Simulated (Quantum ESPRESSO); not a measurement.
## Band extrema and thermoelectric coefficients of NaBeBr3 (invented, perovskite type)

How do electrons and holes move in NaBeBr3 (invented, perovskite type)? Find the band edges, their curvature and the transport coefficients against doping.

Main program and level: Quantum ESPRESSO 7.5; DFT PBE, scalar-relativistic, plane waves, GBRV ultrasoft pseudopotentials.

### 1. The structure

The structure is cubic, space group Pm-3m (No. 221). The conventional cell has a = 4.820 Å, b = 4.820 Å, c = 4.820 Å, α = 90.00°, β = 90.00°, γ = 90.00°. Nearest to Na lie 12 Br at 3.41 Å. Nearest to Be lie 6 Br at 2.41 Å. Br has 2 Be at 2.41 Å and 4 Na at 3.41 Å nearest. Farther neighbours and most contacts between anions are not listed.

As a file:

```cif
data_structure
_symmetry_space_group_name_H-M 'Pm-3m'
_symmetry_Int_Tables_number 221
_cell_length_a 4.8200
_cell_length_b 4.8200
_cell_length_c 4.8200
_cell_angle_alpha 90.000
_cell_angle_beta 90.000
_cell_angle_gamma 90.000
_cell_volume 111.98
loop_
_atom_site_label
_atom_site_type_symbol
_atom_site_symmetry_multiplicity
_atom_site_Wyckoff_symbol
_atom_site_fract_x
_atom_site_fract_y
_atom_site_fract_z
_atom_site_occupancy
Na1 Na 1 a 0.00000 0.00000 0.00000 1
Be1 Be 1 b 0.50000 0.50000 0.50000 1
Br1 Br 3 c 0.50000 0.50000 0.00000 1
```

### 2. A first look on a coarse mesh

A coarse mesh with broad smearing shows cheaply whether there is a gap and how far the cell is from rest. The later settings follow from it.

Contents of probe.in:

```
&control
   calculation = 'scf'
   prefix = 'x'
   outdir = './tmp'
   pseudo_dir = './pseudo'
   tprnfor = .true.
   tstress = .true.
   verbosity = 'high'
/
&system
   ibrav = 0
   nat = 5
   ntyp = 3
   ecutwfc = 45.0
   ecutrho = 270.0
   occupations = 'smearing'
   smearing = 'gaussian'
   degauss = 0.01
/
&electrons
   conv_thr = 1.0d-07
   mixing_beta = 0.7
   electron_maxstep = 100
/
ATOMIC_SPECIES
 Na     22.9898  Na.upf
 Be      9.0122  Be.upf
 Br     79.9040  Br.upf
CELL_PARAMETERS angstrom
     4.820000000    0.000000000    0.000000000
     0.000000000    4.820000000    0.000000000
     0.000000000    0.000000000    4.820000000
ATOMIC_POSITIONS crystal
 Na     0.000000000   0.000000000   0.000000000
 Be     0.500000000   0.500000000   0.500000000
 Br     0.500000000   0.500000000   0.000000000
 Br     0.500000000   0.000000000   0.500000000
 Br     0.000000000   0.500000000   0.500000000
K_POINTS automatic
 4 4 4 0 0 0
```

The run is started by

```console
OMP_NUM_THREADS=1 mpirun -n 4 pw.x -nk 4 -in probe.in > probe.out
```

The log of the run:

```text
Program PWSCF v.7.5

     This program is part of the open-source Quantum ESPRESSO suite
     for quantum simulation of materials; please cite
         "P. Giannozzi et al., J. Phys.:Condens. Matter 21 395502 (2009);
         "P. Giannozzi et al., J. Phys.:Condens. Matter 29 465901 (2017);
         "P. Giannozzi et al., J. Chem. Phys. 152 154105 (2020);
     in publications or presentations arising from this work. More details at

     Message from routine setup:
     using ibrav=0 with symmetry is DISCOURAGED, use correct ibrav instead

     G-vector sticks info
     --------------------
     sticks:   dense  smooth     PW     G-vecs:    dense   smooth      PW
     Sum        1781    1201    349                56619    31031    4945

     Using Slab Decomposition

     bravais-lattice index     =            0
     lattice parameter (alat)  =       9.1085  a.u.
     unit-cell volume          =     755.6796 (a.u.)^3
     number of atoms/cell      =            5
     number of atomic types    =            3
     number of electrons       =        34.00
     number of Kohn-Sham states=           21
     kinetic-energy cutoff     =      45.0000  Ry
     charge density cutoff     =     270.0000  Ry
     scf convergence threshold =      1.0E-07
     mixing beta               =       0.7000
     number of iterations used =            8  plain     mixing
     Exchange-correlation=  SLA  PW   PBX  PBC
                           (   1   4   3   4   0   0   0)

     celldm(1)=   9.108480  celldm(2)=   0.000000  celldm(3)=   0.000000
     celldm(4)=   0.000000  celldm(5)=   0.000000  celldm(6)=   0.000000

     crystal axes: (cart. coord. in units of alat)
               a(1) = (   1.000000   0.000000   0.000000 )
               a(2) = (   0.000000   1.000000   0.000000 )
               a(3) = (   0.000000   0.000000   1.000000 )

     reciprocal axes: (cart. coord. in units 2 pi/alat)
               b(1) = (  1.000000  0.000000  0.000000 )
               b(2) = (  0.000000  1.000000  0.000000 )
               b(3) = (  0.000000  0.000000  1.000000 )

     PseudoPot. # 1 for Na read from file:
     ./pseudo/Na.upf
     Pseudo is Ultrasoft, Zval =  9.0
     Using radial grid of  819 points,  5 beta functions with:
                l(1) =   0
                l(2) =   0
                l(3) =   1
                l(4) =   1
                l(5) =   2
     Q(r) pseudized with  8 coefficients,  rinner =    1.250   1.250   1.250
                                                       1.250   1.250

     PseudoPot. # 2 for Be read from file:
     ./pseudo/Be.upf
     Pseudo is Ultrasoft, Zval =  4.0
     Using radial grid of  769 points,  6 beta functions with:
                l(1) =   0
                l(2) =   0
                l(3) =   0
                l(4) =   1
                l(5) =   1
                l(6) =   2
     Q(r) pseudized with 10 coefficients,  rinner =    1.000   1.000   1.000
                                                       1.000   1.000

     PseudoPot. # 3 for Br read from file:
     ./pseudo/Br.upf
     Pseudo is Ultrasoft + core correction, Zval =  7.0
     Using radial grid of  879 points,  6 beta functions with:
                l(1) =   0
                l(2) =   0
                l(3) =   1
                l(4) =   1
                l(5) =   2
                l(6) =   2
     Q(r) pseudized with  8 coefficients,  rinner =    1.100   1.100   1.100
                                                       1.100   1.100

     atomic species   valence    mass     pseudopotential
     Na                9.00    22.98980     Na( 1.00)
     Be                4.00     9.01220     Be( 1.00)
     Br                7.00    79.90400     Br( 1.00)

     48 Sym. Ops., with inversion, found

                                    s                        frac. trans.

      isym =  1     identity

 cryst.   s( 1) = (     1          0          0      )
                  (     0          1          0      )
                  (     0          0          1      )

 cart.    s( 1) = (  1.0000000  0.0000000  0.0000000 )
                  (  0.0000000  1.0000000  0.0000000 )
                  (  0.0000000  0.0000000  1.0000000 )

      isym =  2     180 deg rotation - cart. axis [0,0,1]

 cryst.   s( 2) = (    -1          0          0      )
                  (     0         -1          0      )
                  (     0          0          1      )

 cart.    s( 2) = ( -1.0000000  0.0000000  0.0000000 )
                  (  0.0000000 -1.0000000  0.0000000 )
                  (  0.0000000  0.0000000  1.0000000 )

      isym =  3     180 deg rotation - cart. axis [0,1,0]

 cryst.   s( 3) = (    -1          0          0      )
                  (     0          1          0      )
                  (     0          0         -1      )

 cart.    s( 3) = ( -1.0000000  0.0000000  0.0000000 )
                  (  0.0000000  1.0000000  0.0000000 )
                  (  0.0000000  0.0000000 -1.0000000 )

      isym =  4     180 deg rotation - cart. axis [1,0,0]

 cryst.   s( 4) = (     1          0          0      )
                  (     0         -1          0      )
                  (     0          0         -1      )

 cart.    s( 4) = (  1.0000000  0.0000000  0.0000000 )
                  (  0.0000000 -1.0000000  0.0000000 )
                  (  0.0000000  0.0000000 -1.0000000 )

      isym =  5     180 deg rotation - cart. axis [1,1,0]

 cryst.   s( 5) = (     0          1          0      )
[...]
cart.    s( 5) = (  0.0000000  1.0000000  0.0000000 )
[...]
isym =  6     180 deg rotation - cart. axis [1,-1,0]

 cryst.   s( 6) = (     0         -1          0      )
[...]
cart.    s( 6) = (  0.0000000 -1.0000000  0.0000000 )
[...]
isym =  7      90 deg rotation - cart. axis [0,0,-1]

 cryst.   s( 7) = (     0         -1          0      )
[...]
cart.    s( 7) = (  0.0000000  1.0000000  0.0000000 )
[...]
isym =  8      90 deg rotation - cart. axis [0,0,1]

 cryst.   s( 8) = (     0          1          0      )
[...]
cart.    s( 8) = (  0.0000000 -1.0000000  0.0000000 )
[...]
isym =  9     180 deg rotation - cart. axis [1,0,1]

 cryst.   s( 9) = (     0          0          1      )
[...]
cart.    s( 9) = (  0.0000000  0.0000000  1.0000000 )
[...]
isym = 10     180 deg rotation - cart. axis [-1,0,1]

 cryst.   s(10) = (     0          0         -1      )
[...]
1.0000   0.0000   0.0000   0.0000   0.0000

          k = 0.0000 0.2500 0.2500 (  3824 PWs)   bands (ev):

   -97.4920 -47.3439 -19.2504 -19.2503 -19.2496 -10.7197  -9.7572  -9.5784
    -0.9883  -0.3679   0.5729   1.2987   2.4003   2.5031   2.7945   2.8931
     3.5157   6.6717   9.2825  11.0994  11.4758

     occupation numbers
     1.0000   1.0000   1.0000   1.0000   1.0000   1.0000   1.0000   1.0000
     1.0000   1.0000   1.0000   1.0000   1.0000   1.0000   1.0000   1.0000
     1.0000   0.0000   0.0000   0.0000   0.0000

          k = 0.0000 0.2500-0.5000 (  3846 PWs)   bands (ev):

[...]
3.5121   8.4614   8.6739  10.4227  10.9169

     occupation numbers
[...]
1.0000   0.0000   0.0000   0.0000   0.0000

          k = 0.0000-0.5000-0.5000 (  3900 PWs)   bands (ev):

[...]
4.1432   8.6645   8.6645   9.9437  10.6843

     occupation numbers
[...]
1.0000   0.0000   0.0000   0.0000   0.0000

          k = 0.2500 0.2500 0.2500 (  3836 PWs)   bands (ev):

[...]
3.5535   6.9576   9.3250  10.3252  11.1886

     occupation numbers
[...]
1.0000   0.0000   0.0000   0.0000   0.0000

          k = 0.2500 0.2500-0.5000 (  3848 PWs)   bands (ev):

[...]
3.6594   8.4157   8.5691   9.2010  11.0611

     occupation numbers
[...]
1.0000   0.0000   0.0000   0.0000   0.0000

          k = 0.2500-0.5000-0.5000 (  3848 PWs)   bands (ev):

   -97.4920 -47.3439 -19.2507 -19.2507 -19.2500 -10.0292 -10.0141 -10.0141
    -2.3013   0.3530   0.8828   0.8828   1.6800   3.0871   3.4557   3.4557
     4.1563   8.3742   8.4569   8.4569   9.5960

     occupation numbers
     1.0000   1.0000   1.0000   1.0000   1.0000   1.0000   1.0000   1.0000
     1.0000   1.0000   1.0000   1.0000   1.0000   1.0000   1.0000   1.0000
     1.0000   0.0000   0.0000   0.0000   0.0000

          k =-0.5000-0.5000-0.5000 (  3840 PWs)   bands (ev):

   -97.4920 -47.3439 -19.2506 -19.2506 -19.2506  -9.9991  -9.9991  -9.9991
    -2.8131   0.4331   0.4331   0.4331   3.1033   3.1033   4.1696   4.1696
     4.1696   7.6400   8.0862   8.0862   8.0862

     occupation numbers
     1.0000   1.0000   1.0000   1.0000   1.0000   1.0000   1.0000   1.0000
     1.0000   1.0000   1.0000   1.0000   1.0000   1.0000   1.0000   1.0000
     1.0000   0.0000   0.0000   0.0000   0.0000

     the Fermi energy is     4.6978 ev

!    total energy              =    -264.44366922 Ry
     estimated scf accuracy    <          4.0E-09 Ry
     smearing contrib. (-TS)   =      -0.00000000 Ry
     internal energy E=F+TS    =    -264.44366922 Ry

     The total energy is F=E-TS. E is the sum of the following terms:
     one-electron contribution =     -95.41053189 Ry
     hartree contribution      =      56.03307545 Ry
     xc contribution           =     -97.97463643 Ry
     ewald contribution        =    -127.09157635 Ry

     convergence has been achieved in   7 iterations

     Forces acting on atoms (cartesian axes, Ry/au):

     atom    1 type  1   force =     0.00000000    0.00000000    0.00000000
     atom    2 type  2   force =     0.00000000    0.00000000    0.00000000
     atom    3 type  3   force =     0.00000000    0.00000000    0.00000000
     atom    4 type  3   force =     0.00000000    0.00000000    0.00000000
     atom    5 type  3   force =     0.00000000    0.00000000    0.00000000
     The non-local contrib.  to forces
     atom    1 type  1   force =     0.00000000    0.00000000    0.00000000
     atom    2 type  2   force =     0.00000000    0.00000000    0.00000000
     atom    3 type  3   force =     0.00000000    0.00000000    0.00000000
     atom    4 type  3   force =     0.00000000    0.00000000    0.00000000
     atom    5 type  3   force =     0.00000000    0.00000000    0.00000000
     The ionic contribution  to forces
     atom    1 type  1   force =    -0.00000000   -0.00000000   -0.00000000
     atom    2 type  2   force =     0.00000000    0.00000000    0.00000000
     atom    3 type  3   force =     0.00000000    0.00000000   -0.00000000
     atom    4 type  3   force =     0.00000000   -0.00000000    0.00000000
     atom    5 type  3   force =    -0.00000000    0.00000000    0.00000000
     The local contribution  to forces
     atom    1 type  1   force =     0.00000000   -0.00000000    0.00000000
[...]
The core correction contribution to forces
[...]
The Hubbard contrib.    to forces
[...]
atom    3 type  3   force =     0.00000000    0.00000000    0.00000000
     atom    4 type  3   force =     0.00000000    0.00000000    0.00000000
     atom    5 type  3   force =     0.00000000    0.00000000    0.00000000
     The SCF correction term to forces
     atom    1 type  1   force =    -0.00000000   -0.00000000    0.00000000
     atom    2 type  2   force =     0.00000000   -0.00000000    0.00000000
     atom    3 type  3   force =     0.00000000    0.00000000    0.00000000
     atom    4 type  3   force =     0.00000000    0.00000000   -0.00000000
     atom    5 type  3   force =     0.00000000   -0.00000000   -0.00000000

     Total force =     0.000000     Total SCF correction =     0.000000

     Computing stress (Cartesian axis) and pressure

          total   stress  (Ry/bohr**3)                   (kbar)     P=       34.81
   0.00023660   0.00000000   0.00000000           34.81        0.00        0.00
   0.00000000   0.00023660   0.00000000            0.00       34.81        0.00
   0.00000000   0.00000000   0.00023660            0.00        0.00       34.81

     kinetic stress (kbar)   6121.95      0.00      0.00
                                0.00   6121.95      0.00
                                0.00      0.00   6121.95

     local   stress (kbar)  11251.56      0.00      0.00
                                0.00  11251.56      0.00
                                0.00      0.00  11251.56

     nonloc. stress (kbar) -10023.85      0.00      0.00
                                0.00 -10023.85      0.00
                                0.00      0.00 -10023.85

     hartree stress (kbar)   3635.91     -0.00     -0.00
                               -0.00   3635.91     -0.00
                               -0.00     -0.00   3635.91

     exc-cor stress (kbar)   9299.88     -0.00     -0.00
                               -0.00   9299.88      0.00
                               -0.00      0.00   9299.88

     corecor stress (kbar) -12003.84      0.00     -0.00
                                0.00 -12003.84      0.00
                               -0.00      0.00 -12003.84

     ewald   stress (kbar)  -8246.80     -0.00      0.00
                               -0.00  -8246.80      0.00
                                0.00      0.00  -8246.80

     hubbard stress (kbar)      0.00      0.00      0.00
                                0.00      0.00      0.00
                                0.00      0.00      0.00

     DFT-D   stress (kbar)      0.00      0.00      0.00
[...]
XDM     stress (kbar)      0.00      0.00      0.00
[...]
dft-nl  stress (kbar)      0.00      0.00      0.00
                                0.00      0.00      0.00
                                0.00      0.00      0.00

     TS-vdW  stress (kbar)      0.00      0.00      0.00
                                0.00      0.00      0.00
                                0.00      0.00      0.00

     MDB     stress (kbar)      0.00      0.00      0.00
                                0.00      0.00      0.00
                                0.00      0.00      0.00

     3D-RISM stress (kbar)      0.00      0.00      0.00
                                0.00      0.00      0.00
                                0.00      0.00      0.00

     Writing all to output data dir ./tmp/x.save/ :
     XML data file, charge density, pseudopotentials, collected wavefunctions

   JOB DONE.
```

Run time: 6 s. Hardware: 4 MPI ranks of Intel Xeon 6975P-C (Granite Rapids), shared host; peak memory 0.15 GiB; 23 s of CPU time.

A gap read on the k-mesh alone can miss the band edges.

This step gave:

```
free energy                  : -3597.9394 eV
energy per atom              : -719.5879 eV
volume per atom              : 22.40 Å³
pressure                     : 3.481 GPa
gap on the ground-state mesh : 1.024 eV
```

The cell starts compressed (3.5 GPa), and the mesh shows a gap of 1.02 eV.

[end of part 1 of 5]

[Launcher and loader lines and one remark on files are left out of these logs.]

[Logs are printed without paths, hosts, clocks, repeated set-up lines and the standing remarks that a program may print on its own settings, such as how far it seeks lower states.]

[Hosts, paths, dates, database ids (printed as entryN), source tags and the programs' standing remarks are cut or masked in the printed files.]
